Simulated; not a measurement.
## Lattice dynamics of BiSb (model cell, started as wurtzite)

Wanted: phonon frequencies of BiSb (model cell, started as wurtzite) and what follows from them.

Calculated with an electronic-structure code; DFT PBEsol, scalar-relativistic, plane waves, PAW.

The structure was built from a prototype and need not be the compound's stable phase.

### Step 1. Starting point

It takes space group P6_3mc (No. 186, hexagonal). Conventional cell: a = 5.035 Å, b = 5.035 Å, c = 8.222 Å, α = 90.00°, β = 90.00°, γ = 120.00°. Nearest to Bi lie 4 Sb at 3.08 Å. Sb has 4 Bi at 3.08 Å nearest. Farther neighbours are not listed.

As a file:

```cif
data_structure
_symmetry_space_group_name_H-M 'P 1'
_symmetry_Int_Tables_number 1
_cell_length_a 5.0348
_cell_length_b 5.0348
_cell_length_c 8.2219
_cell_angle_alpha 90.000
_cell_angle_beta 90.000
_cell_angle_gamma 120.000
_cell_volume 180.50
loop_
_atom_site_label
_atom_site_type_symbol
_atom_site_fract_x
_atom_site_fract_y
_atom_site_fract_z
_atom_site_occupancy
Bi1 Bi 0.33333 0.66667 0.00000 1
Bi2 Bi 0.66667 0.33333 0.50000 1
Sb3 Sb 0.33333 0.66667 0.37500 1
Sb4 Sb 0.66667 0.33333 0.87500 1
```

### Step 2. Bringing the structure to rest, k-mesh 9×9×4, smearing width 0.01 eV

The cell and atoms are relaxed, since residual forces and stress would shift the frequencies.

input.yaml reads:

```yaml
crystal:
  lattice:
    - [5.03484, 0.0, 0.0]
    - [-2.51742, 4.3603, 0.0]
    - [0.0, 0.0, 8.2219]
  atoms:
    - { symbol: Bi, position: [0.333333, 0.666667, 0.0] }
    - { symbol: Bi, position: [0.666667, 0.333333, 0.5] }
    - { symbol: Sb, position: [0.333333, 0.666667, 0.375] }
    - { symbol: Sb, position: [0.666667, 0.333333, 0.875] }
kpoints:
  mp_grid: { grid: [9, 9, 4] }
hamiltonian:
  xc: pbesol
scf:
  occupations: { method: gaussian, width: 0.01 }
output:
  forces: true
  stress: true
  eigenvalues: true
  write_density: true
  write_potential: true
  elf: true
  volumetric_format: npy
relax:
  adjacent_minimum: "off"
  f_tol: 0.005
  max_steps: 80
  cell: { stress_tol: 0.05 }
```

The run is started by

```console
> dft run input.yaml --threads 4 --pin off --max-ram 7168MiB --backend cpu --events-out ev --progress --plain --runs-dir out
```

Numbers of over 12 decimals in the logs are rounded to 6 here.

What it wrote:

```text
Warning: the atoms were moved onto the symmetric positions of the space group found under crystal.symmetry.tolerance 1.0e-5 (fractional; no operation is sought that the atoms, as they stand in a round, miss by more than twice it, and no atom is moved by as much as it), and the run uses the moved positions. Before a round's move an operation carried an atom to 5.03e-6 Å from where it should land, the largest such dist [...]
Engine: dft, aarch64-unknown-linux-gnu
Pseudopotentials: kind: paw
Pseudopotential: Bi, paw, valence charge 15, recommended cutoff 420 eV (normal), Bi.paw
Pseudopotential: Sb, paw, valence charge 15, recommended cutoff 420 eV (normal), Sb.paw
Functional definition: PBEsol
  exchange = pbesol_x
  correlation = pbesol_c
Crystal: 4 atoms, lattice volume = 180.499 Å³
Basis set: ecut = 420 eV, 3513 PW (Γ), exchange–correlation on 72×72×120 points (8 copies of the dense FFT grid, shifted against one another)
Bands: 36, of which v1, the nominal top of the filled ones, is band 30 counted from 1 (29 counted from 0)
Symmetry: 12 space group operations
Space group: P63mc (ITA 186), of the structure as read, at distance tolerance 5.7e-5 Å
k-points: 36 of 324 (time reversal used)
Non-local potential: Bi, projectors of the file, l = 0: 2, l = 1: 2, l = 2: 2, l = 3: 2
Non-local potential: Sb, projectors of the file, l = 0: 2, l = 1: 2, l = 2: 2, l = 3: 2
PAW form: soft (Blöchl's): semilocal exchange-correlation on the pseudo side does not see the compensation charge
PAW frozen core: Bi, regenerated for the run's functional, and the local potential with it (the file was generated under x = pbe(κ = 0.804, μ = 0.219515), c = pbe(β = 0.066725))
PAW frozen core: Sb, regenerated for the run's functional, and the local potential with it (the file was generated under x = pbe(κ = 0.804, μ = 0.219515), c = pbe(β = 0.066725))
PAW one-centre angular grid: Bi, 590 points (default); XC on 64 Gauss nodes
PAW one-centre angular grid: Sb, 590 points (default); XC on 64 Gauss nodes
Initial density: superposition of atomic densities (neutral atoms: chi_scale 0, normalization atom), corrected by the library's trained network
Initial wavefunctions: pseudopotential atomic-orbital guess
Functional: x = pbesol(κ = 0.804, μ = 0.123457), c = pbesol(β = 0.046)
SCF iter   1: F=—  HF=-37299.235341 eV  |F-HF|=—  |Δ(HF+E_count)|=         —  Δρ=1.67e-3  dr2=3.10e-3  ethr=1.77e-3  ⟨swp⟩=7.1  Hψ=5519  notcnv=0
preconditioner: auto → Resta (q_TF=auto, 2.271 Å⁻¹)  ε∞=3.8  [insulator: Δε(μ)=0.217 eV  Ē_g=7.405 eV  σ=0.010 eV  W_gap=1.00  n_scr=34 (ndim 8)  ℏωp=12.4 eV  f_vac=0.144  D(μ)=0.00/eV (n_scr^D=0)  ε∞_Penn≈3.8]
SCF iter   2: F=—  HF=-37299.232694 eV  |F-HF|=—  |Δ(HF+E_count)|=   2.65e-3  Δρ=1.03e-3  dr2=1.22e-3  ethr=5.16e-6  ⟨swp⟩=2.3  Hψ=2475  notcnv=0  defer=64
SCF iter   3: F=—  HF=-37299.232961 eV  |F-HF|=—  |Δ(HF+E_count)|=   2.68e-4  Δρ=4.58e-4  dr2=2.71e-4  ethr=2.03e-6  ⟨swp⟩=2.0  Hψ=2464  notcnv=0  defer=64
SCF iter   4: F=—  HF=-37299.232837 eV  |F-HF|=—  |Δ(HF+E_count)|=   1.25e-4  Δρ=1.63e-4  dr2=4.40e-5  ethr=4.51e-7  ⟨swp⟩=2.0  Hψ=2148  notcnv=0  defer=64
SCF iter   5: F=—  HF=-37299.232776 eV  |F-HF|=—  |Δ(HF+E_count)|=   6.13e-5  Δρ=2.23e-5  dr2=1.49e-6  ethr=7.33e-8  ⟨swp⟩=2.0  Hψ=2312  notcnv=0  defer=64
SCF iter   6: F=—  HF=-37299.232776 eV  |F-HF|=—  |Δ(HF+E_count)|=   7.42e-7  Δρ=8.51e-6  dr2=2.71e-7  ethr=2.49e-9  ⟨swp⟩=2.0  Hψ=1952  notcnv=0  defer=64
SCF iter   7: F=-37299.232777 eV  HF=-37299.232776 eV  |F-HF|=5.98e-9  |Δ(HF+E_count)|=   2.39e-7  Δρ=4.15e-6  dr2=2.64e-8  ethr=1.67e-10  ⟨swp⟩=14.2  Hψ=9929  notcnv=0
SCF 1 converged in 7 iterations: F = -37299.232777 eV  dr2 = 2.64e-8
  greatest PAW one-centre occupation: 0.996 electrons in one spin orbital (limit 2), on the Sb atom at site 2 (counted from 0), in its partial waves of l = 2
relax step   1: F+E_penalty+E_count = -37299.23277650 eV  Δ(F+E_penalty+E_count) = +0.000e0 eV  max|allowed force component| = 9.736e-2 eV/Å  Δτ_max = 0.0000 Å  P = -1.389 GPa  Ω = 180.499 Å³  (7 SCF iters, dr2 threshold 1.00e-7 eV, accepted)
Crystal: 4 atoms, lattice volume = 169.876 Å³
Basis set: ecut = 420 eV, 3357 PW (Γ), exchange–correlation on 72×72×120 points (8 copies of the dense FFT grid, shifted against one another)
Initial density: handed on by an earlier stage of this run
Initial wavefunctions: those handed on with the density
iter 1 solved again at ethr=4.98e-6 eV; its pass at ethr=3.10e-3 eV (dr2=2.99e-3 eV) is discarded
SCF iter   1: F=—  HF=-37299.275651 eV  |F-HF|=—  |Δ(HF+E_count)|=         —  Δρ=1.03e-3  dr2=2.41e-3  ethr=4.98e-6  ⟨swp⟩=3.0  Hψ=8126  notcnv=0
preconditioner: auto → LDOS  [metal: Δε(μ)=0.008 eV  Ē_g=7.640 eV  σ=0.010 eV  W_gap=0.41  n_scr=34 (ndim 8)  ℏωp=12.7 eV  f_vac=0.120  D(μ)=2.49/eV (n_scr^D=10)  β→1.0]
SCF iter   2: F=—  HF=-37299.275282 eV  |F-HF|=—  |Δ(HF+E_count)|=   3.69e-4  Δρ=4.57e-4  dr2=4.91e-4  ethr=4.02e-6  ⟨swp⟩=2.2  Hψ=2247  notcnv=0
SCF iter   3: F=—  HF=-37299.275221 eV  |F-HF|=—  |Δ(HF+E_count)|=   6.08e-5  Δρ=2.98e-4  dr2=2.08e-4  ethr=8.18e-7  ⟨swp⟩=2.0  Hψ=2591  notcnv=0
SCF iter   4: F=—  HF=-37299.275105 eV  |F-HF|=—  |Δ(HF+E_count)|=   1.16e-4  Δρ=8.55e-5  dr2=1.98e-5  ethr=3.46e-7  ⟨swp⟩=2.6  Hψ=2429  notcnv=0
SCF iter   5: F=—  HF=-37299.275101 eV  |F-HF|=—  |Δ(HF+E_count)|=   4.26e-6  Δρ=1.97e-5  dr2=9.39e-7  ethr=3.29e-8  ⟨swp⟩=2.0  Hψ=2015  notcnv=0
SCF iter   6: F=-37299.275101 eV  HF=-37299.275101 eV  |F-HF|=2.12e-8  |Δ(HF+E_count)|=   1.39e-7  Δρ=4.87e-6  dr2=4.97e-8  ethr=6.67e-10  ⟨swp⟩=12.0  Hψ=10659  notcnv=0
SCF 2 converged in 6 iterations: F = -37299.275101 eV  dr2 = 4.97e-8
relax step   2: F+E_penalty+E_count = -37299.27510097 eV  Δ(F+E_penalty+E_count) = -4.232e-2 eV  max|allowed force component| = 7.977e-2 eV/Å  Δτ_max = 0.0014 Å  P = +0.666 GPa  Ω = 169.876 Å³  energy of the carried Pulay correction = +1.393e-3 eV  (6 SCF iters, dr2 threshold 4.00e-7 eV, accepted)
Crystal: 4 atoms, lattice volume = 171.536 Å³
Basis set: ecut = 420 eV, 3369 PW (Γ), exchange–correlation on 72×72×120 points (8 copies of the dense FFT grid, shifted against one another)
iter 1 solved again at ethr=5.52e-7 eV; its pass at ethr=3.10e-3 eV (dr2=3.31e-4 eV) is discarded
SCF iter   1: F=—  HF=-37299.299228 eV  |F-HF|=—  |Δ(HF+E_count)|=         —  Δρ=4.75e-4  dr2=2.47e-4  ethr=5.52e-7  ⟨swp⟩=3.1  Hψ=8660  notcnv=0
preconditioner: auto → LDOS  [metal: Δε(μ)=0.006 eV  Ē_g=7.599 eV  σ=0.010 eV  W_gap=0.32  n_scr=34 (ndim 8)  ℏωp=12.7 eV  f_vac=0.127  D(μ)=2.62/eV (n_scr^D=22)  β→1.0]
SCF iter   2: F=—  HF=-37299.299292 eV  |F-HF|=—  |Δ(HF+E_count)|=   6.45e-5  Δρ=1.49e-4  dr2=6.14e-5  ethr=4.11e-7  ⟨swp⟩=2.0  Hψ=2442  notcnv=0
SCF iter   3: F=—  HF=-37299.299283 eV  |F-HF|=—  |Δ(HF+E_count)|=   9.14e-6  Δρ=1.02e-4  dr2=2.23e-5  ethr=1.02e-7  ⟨swp⟩=2.0  Hψ=2377  notcnv=0
SCF iter   4: F=—  HF=-37299.299277 eV  |F-HF|=—  |Δ(HF+E_count)|=   5.81e-6  Δρ=3.47e-5  dr2=2.84e-6  ethr=3.71e-8  ⟨swp⟩=2.9  Hψ=2442  notcnv=0
SCF iter   5: F=-37299.299277 eV  HF=-37299.299277 eV  |F-HF|=1.02e-7  |Δ(HF+E_count)|=   5.88e-7  Δρ=8.46e-6  dr2=1.54e-7  ethr=6.67e-10  ⟨swp⟩=8.4  Hψ=9852  notcnv=0
SCF 3 converged in 5 iterations: F = -37299.299277 eV  dr2 = 1.54e-7
relax step   3: F+E_penalty+E_count = -37299.29927652 eV  Δ(F+E_penalty+E_count) = -2.418e-2 eV  max|allowed force component| = 1.095e-2 eV/Å  Δτ_max = 0.0251 Å  P = +0.244 GPa  Ω = 171.536 Å³  energy of the carried Pulay correction = +1.170e-3 eV  (5 SCF iters, dr2 threshold 4.00e-7 eV, accepted)
[... from here on, the SCF cycles and remarks between the steps are left out ...]
relax step   4: F+E_penalty+E_count = -37299.38058248 eV  Δ(F+E_penalty+E_count) = -8.131e-2 eV  max|allowed force component| = 9.159e-2 eV/Å  Δτ_max = 0.0697 Å  P = -0.294 GPa  Ω = 172.136 Å³  energy of the carried Pulay correction = +1.090e-3 eV  (5 SCF iters, dr2 threshold 4.00e-7 eV, accepted)
relax step   5: F+E_penalty+E_count = -37299.45654318 eV  Δ(F+E_penalty+E_count) = -7.596e-2 eV  max|allowed force component| = 1.980e-1 eV/Å  Δτ_max = 0.0725 Å  P = -0.547 GPa  Ω = 169.506 Å³  energy of the carried Pulay correction = +1.443e-3 eV  (5 SCF iters, dr2 threshold 4.00e-7 eV, accepted)
relax step   6: F+E_penalty+E_count = -37299.52803550 eV  Δ(F+E_penalty+E_count) = -7.149e-2 eV  max|allowed force component| = 1.700e-1 eV/Å  Δτ_max = 0.1011 Å  P = -0.041 GPa  Ω = 161.873 Å³  energy of the carried Pulay correction = +2.500e-3 eV  (6 SCF iters, dr2 threshold 4.00e-7 eV, accepted)
relax step   7: F+E_penalty+E_count = -37299.22163625 eV  Δ(F+E_penalty+E_count) = +3.064e-1 eV  max|allowed force component| = 1.972e-1 eV/Å  Δτ_max = 0.1526 Å  P = +2.505 GPa  Ω = 150.299 Å³  energy of the carried Pulay correction = +4.196e-3 eV  (7 SCF iters, dr2 threshold 4.00e-7 eV, rejected (line search))
relax step   8: F+E_penalty+E_count = -37299.53749632 eV  Δ(F+E_penalty+E_count) = -9.461e-3 eV  max|allowed force component| = 5.592e-2 eV/Å  Δτ_max = 0.0547 Å  P = -0.140 GPa  Ω = 159.909 Å³  energy of the carried Pulay correction = +2.780e-3 eV  (9 SCF iters, accepted)
relax step   9: F+E_penalty+E_count = -37299.53889611 eV  Δ(F+E_penalty+E_count) = -1.400e-3 eV  max|allowed force component| = 3.471e-3 eV/Å  Δτ_max = 0.0013 Å  P = +0.011 GPa  Ω = 159.228 Å³  energy of the carried Pulay correction = +2.878e-3 eV  (4 SCF iters, dr2 threshold 4.00e-7 eV, accepted)
relax step  10: F+E_penalty+E_count = -37299.53900559 eV  Δ(F+E_penalty+E_count) = -1.095e-4 eV  max|allowed force component| = 2.192e-3 eV/Å  Δτ_max = 0.0052 Å  P = +0.030 GPa  Ω = 159.369 Å³  energy of the carried Pulay correction = +2.857e-3 eV  (4 SCF iters, dr2 threshold 4.13e-8 eV, accepted)
Basis set: ecut = 420 eV, 3087 PW (Γ), exchange–correlation on 72×72×90 points (8 copies of the dense FFT grid, shifted against one another)
Initial wavefunctions: pseudopotential atomic-orbital guess (no wavefunctions were taken with the density)
iter 1 solved again at ethr=2.41e-7 eV; its pass at ethr=3.10e-3 eV (dr2=1.44e-4 eV) is discarded
SCF iter   1: F=—  HF=-37299.534341 eV  |F-HF|=—  |Δ(HF+E_count)|=         —  Δρ=3.46e-4  dr2=9.19e-6  ethr=2.41e-7  ⟨swp⟩=3.1  Hψ=9381  notcnv=0
preconditioner: auto → LDOS  [insulator: Δε(μ)=0.011 eV  Ē_g=7.757 eV  σ=0.010 eV  W_gap=0.50  n_scr=22 (ndim 8)  ℏωp=13.2 eV  f_vac=0.136  D(μ)=1.90/eV (n_scr^D=8)  ε∞_Penn≈3.9  β→1.0]
SCF iter   2: F=—  HF=-37299.537877 eV  |F-HF|=—  |Δ(HF+E_count)|=   3.54e-3  Δρ=2.16e-5  dr2=1.81e-6  ethr=1.53e-8  ⟨swp⟩=2.9  Hψ=2365  notcnv=0
SCF iter   3: F=—  HF=-37299.537872 eV  |F-HF|=—  |Δ(HF+E_count)|=   4.64e-6  Δρ=1.07e-5  dr2=3.48e-7  ethr=3.01e-9  ⟨swp⟩=2.0  Hψ=2018  notcnv=0
SCF iter   4: F=—  HF=-37299.537874 eV  |F-HF|=—  |Δ(HF+E_count)|=   1.46e-6  Δρ=6.28e-6  dr2=1.19e-7  ethr=5.80e-10  ⟨swp⟩=2.0  Hψ=2019  notcnv=0
SCF iter   5: F=—  HF=-37299.537874 eV  |F-HF|=—  |Δ(HF+E_count)|=   1.83e-8  Δρ=1.16e-6  dr2=3.95e-9  ethr=1.98e-10  ⟨swp⟩=2.0  Hψ=2019  notcnv=0
SCF iter   6: F=—  HF=-37299.537874 eV  |F-HF|=—  |Δ(HF+E_count)|=   3.43e-9  Δρ=4.24e-7  dr2=3.13e-10  ethr=6.59e-12  ⟨swp⟩=2.0  Hψ=2065  notcnv=0
SCF iter   7: F=-37299.537874 eV  HF=-37299.537874 eV  |F-HF|=2.18e-11  |Δ(HF+E_count)|=  2.98e-10  Δρ=1.30e-7  dr2=3.50e-11  ethr=1.00e-12  ⟨swp⟩=7.2  Hψ=7187  notcnv=0
SCF 11 converged in 7 iterations: F = -37299.537874 eV  dr2 = 3.50e-11
relax step  11: F+E_penalty+E_count = -37299.53787387 eV  Δ(F+E_penalty+E_count) = +1.132e-3 eV  max|allowed force component| = 2.316e-3 eV/Å  Δτ_max = 0.0000 Å  P = +0.022 GPa  Ω = 159.369 Å³  stress off target by 3.55e-2 GPa  SCF on the basis re-selected at this cell (its energy is not comparable with the rows above)  (7 SCF iters)
basis re-selected at this cell: Δ(F+E_penalty+E_count) = +1.132e-3 eV, ΔP = -0.008 GPa vs the last step (what re-selecting the basis moved, of the pressure what is left beyond the Pulay correction that the steps carried, after the strain that the cell walked since its last selection, with what the two solves' SCF thresholds leave and, on support functions, any second-order correction that the steps lacked; it is no measure of the basis error at this ecutwfc). The dense FFT grid was sized anew with the basis: this SCF ran on 36×36×45 points, the steps before it on 36×36×60, so part of this shift can come from that change (see relax.cell in the input reference). [rest of the remark cut]
SCF converged after 7 iterations
Free energy (F): -37299.537874 eV
Harris-Foulkes:  -37299.537874 eV  (|F-HF|=2.18e-11)
Internal energy: -37299.537787 eV  (E = F + TS)
E sigma→0 (E₀):  -37299.537830 eV
Entropy (-TS):   -0.000087 eV (-0.022 meV/atom)
Fermi energy:    7.483118 eV
--- Per-component energies (eV) ---
  E_band       = -707.011718
  E_kinetic    = 1019.351562
  E_local      = -7416.772798  (includes V_loc(G=0)·N_el)
  E_nonlocal   = 1851.203615
  E_hartree    = 2940.358628
  E_xc         = -574.648148
  E_vxc        = -480.241163  (∫ρ·V_xc dr)
  E_paw        = -30017.349692  (= ΣΔE_a)
  E_vpaw       = -1561.269417  (= ΣTr[D̂ρ^β])
  E_aug_tail   = -0.000926  (compensation charges beyond the density's cutoff)
  E_ewald      = -5102.523247
  E_core_change = 0.843218  (= ΣΔE_core)
  E_smearing   = -0.000087  (= −TS)
  E_closure    = -0.000000  (closes the sum)
  Σ components = -37299.537874   (vs F -37299.537874, Δ=0.00e0)
--- Forces (eV/Å), atoms counted from 1 ---
  atom   1  Bi    -0.00000000    -0.00000000    -0.00231611
  atom   2  Bi    -0.00000000     0.00000000    -0.00231611
  atom   3  Sb     0.00000000    -0.00000000     0.00231654
  atom   4  Sb    -0.00000000     0.00000000     0.00231654
  max |Σ_I F_I| component: 8.43e-7 eV/Å
--- Stress (GPa, compression-positive) ---
        0.035473       0.000000      -0.000000
        0.000000       0.035473       0.000000
       -0.000000       0.000000      -0.006004
  P = ⅓ Tr σ = 0.0216 GPa (0.216 kbar)
--- Band table (eV; the first three rows and the last of 36) ---
  k-point 0: bands = [... 26 lower, 4.0155, 5.7057, 5.7057, 5.7288, 7.4859, 7.4859, 9.5617, 9.5617, ... 2 higher]
  k-point 1: bands = [... 26 lower, 4.2000, 5.3557, 5.3557, 6.5066, 7.7309, 7.7309, 8.4767, 9.1146, ... 2 higher]
  k-point 2: bands = [... 26 lower, 4.7068, 4.7068, 5.4007, 5.4007, 8.3366, 8.3366, 8.3366, 8.3366, ... 2 higher]
  k-point 35: bands = [... 26 lower, 5.9534, 5.9534, 7.0864, 7.0864, 7.9623, 7.9623, 8.2634, 8.2634, ... 2 higher]
--- Relaxed structure (10 steps of the walk, 9 accepted, 1 SCFs on fresh bases) ---
  F+E_penalty+E_count = -37299.53787387 eV   max|allowed force component| = 2.316e-3 eV/Å   (the final SCF, on the basis selected at the relaxed cell)
  cell:  # Å, volume = 159.3688 Å³
    - [5.290201, 0.0, 0]
    - [-2.645100, 4.581448, 0]
    - [0, 0, 6.575495]
  atoms:
    - { symbol: Bi, position: [0.333333, 0.666667, -0.038640] }
    - { symbol: Bi, position: [0.666667, 0.333333, 0.461360] }
    - { symbol: Sb, position: [0.333333, 0.666667, 0.413640] }
    - { symbol: Sb, position: [0.666667, 0.333333, 0.913640] }
```

It took 55 s on 4 threads of Arm Neoverse V2, shared host; peak memory 0.62 GiB; 3.6 min of CPU time.

Step by step:

```csv
step,energy less that of the first step (eV),largest force component (eV/Å),pressure (GPa),volume (Å³)
1,0.0000,0.0974,-1.39,180.50
2,-0.0423,0.0798,0.67,169.88
3,-0.0665,0.0109,0.24,171.54
4,-0.1478,0.0916,-0.29,172.14
5,-0.2238,0.1980,-0.55,169.51
6,-0.2953,0.1700,-0.04,161.87
7,0.0111,0.1972,2.50,150.30
8,-0.3047,0.0559,-0.14,159.91
9,-0.3061,0.0035,0.01,159.23
10,-0.3062,0.0022,0.03,159.37
11*,-0.3051,0.0023,0.02,159.37
```

Relaxation steps marked * repeat the geometry before them on a plane-wave basis chosen anew for their cell, so energy and pressure can jump there. Relaxation step 7 was tried and not accepted.

Forces are held to the 12 operations that the run works with; a distortion that breaks them can't arise in this run.

```csv
cell as run,before,after,change
a (Å),5.035,5.290,+5.1 %
b (Å),5.035,5.290,+5.1 %
c (Å),8.222,6.575,-20.0 %
volume (Å³/atom),45.12,39.84,-11.7 %
```

The atoms that moved most (Å, as changes of fractional coordinates times the final cell):

```csv
atom,dx,dy,dz,length
Sb4,0.000,0.000,0.254,0.254
Bi1,0.000,0.000,-0.254,0.254
Bi2,0.000,0.000,-0.254,0.254
Sb3,0.000,0.000,0.254,0.254
```

The relaxed structure:

```cif
data_structure
_symmetry_space_group_name_H-M 'P 1'
_symmetry_Int_Tables_number 1
_cell_length_a 5.2902
_cell_length_b 5.2902
_cell_length_c 6.5755
_cell_angle_alpha 90.000
_cell_angle_beta 90.000
_cell_angle_gamma 120.000
_cell_volume 159.37
loop_
_atom_site_label
_atom_site_type_symbol
_atom_site_fract_x
_atom_site_fract_y
_atom_site_fract_z
_atom_site_occupancy
Bi1 Bi 0.33333 0.66667 0.96136 1
Bi2 Bi 0.66667 0.33333 0.46136 1
Sb3 Sb 0.33333 0.66667 0.41364 1
Sb4 Sb 0.66667 0.33333 0.91364 1
```

Numbers from this step:

* pressure: 0.02165 GPa
* volume per atom: 39.84 Å³
* gap on the k-mesh: 0 eV

Electrostatic potential energy in the ac plane at fractional y = 0.333, with atoms of Bi and Sb within 0.2 Å of it. With pseudopotentials it is smooth inside the atoms' cores, unlike the true potential.

Ten even steps from '0' (-66 eV) to '9' (11 eV), each cell a mean:
```
999999976565689
999999976665689
999999986556689
999999997667899
999999999888999
999999999999999
999999998878999
999999986324799
999999973000589
999999961000489
999999973001589
999999987435799
999999999888999
999999999999999
999999999999999
999999999999999
999999998778999
999999987666799
```
Columns run along a (5.3 Å; values clipped at the 3rd and 97th percentile), rows up along c (6.6 Å). Atoms in or near the plane, at fractional coordinates: Bi at (0.67, 0.46), Sb at (0.67, 0.91).

Valence density in the ac plane at fractional y = 0.333, with atoms of Bi and Sb within 0.2 Å of it. It is the smooth field of the valence electrons, not physical close to the nuclei.

Values in e/Å³, 18 rows by 15 columns, each cell a mean:
```
 0  0  0  0  0  0  0  1  2  9 13  5  1  0  0
 0  0  0  0  0  0  0  1  3 13 19  7  1  0  0
 0  0  0  0  0  0  0  0  2  5  7  3  1  0  0
 0  0  0  0  0  0  0  0  1  1  1  1  0  0  0
 0  0  0  0  0  0  0  0  0  0  0  0  0  0  0
 0  0  0  0  0  0  0  0  0  0  0  0  0  0  0
 0  0  0  0  0  0  0  0  0  1  1  0  0  0  0
 0  0  0  0  0  0  0  0  1  2  3  2  1  0  0
 0  0  0  0  0  0  0  1  3  5  6  4  1  0  0
 0  0  0  0  0  0  0  1  3  7  8  5  2  0  0
 0  0  0  0  0  0  0  1  2  5  6  4  1  0  0
 0  0  0  0  0  0  0  0  1  2  2  1  1  0  0
 0  0  0  0  0  0  0  0  0  0  0  0  0  0  0
 0  0  0  0  0  0  0  0  0  0  0  0  0  0  0
 0  0  0  0  0  0  0  0  0  0  0  0  0  0  0
 0  0  0  0  0  0  0  0  0  0  0  0  0  0  0
 0  0  0  0  0  0  0  0  0  0  1  0  0  0  0
 0  0  0  0  0  0  0  0  1  2  2  1  1  0  0
```
Columns run along a (5.3 Å), rows up along c (6.6 Å). Atoms in or near the plane, at fractional coordinates: Bi at (0.67, 0.46), Sb at (0.67, 0.91).

(Continued in part 2 of 3.)

[Logs are printed without paths, hosts, clocks, repeated set-up lines and the standing remarks that a program may print on its own settings, such as how far it seeks lower states.]

[Hosts, paths, dates, database ids (printed as entryN), source tags and the programs' standing remarks are cut or masked in the printed files.]
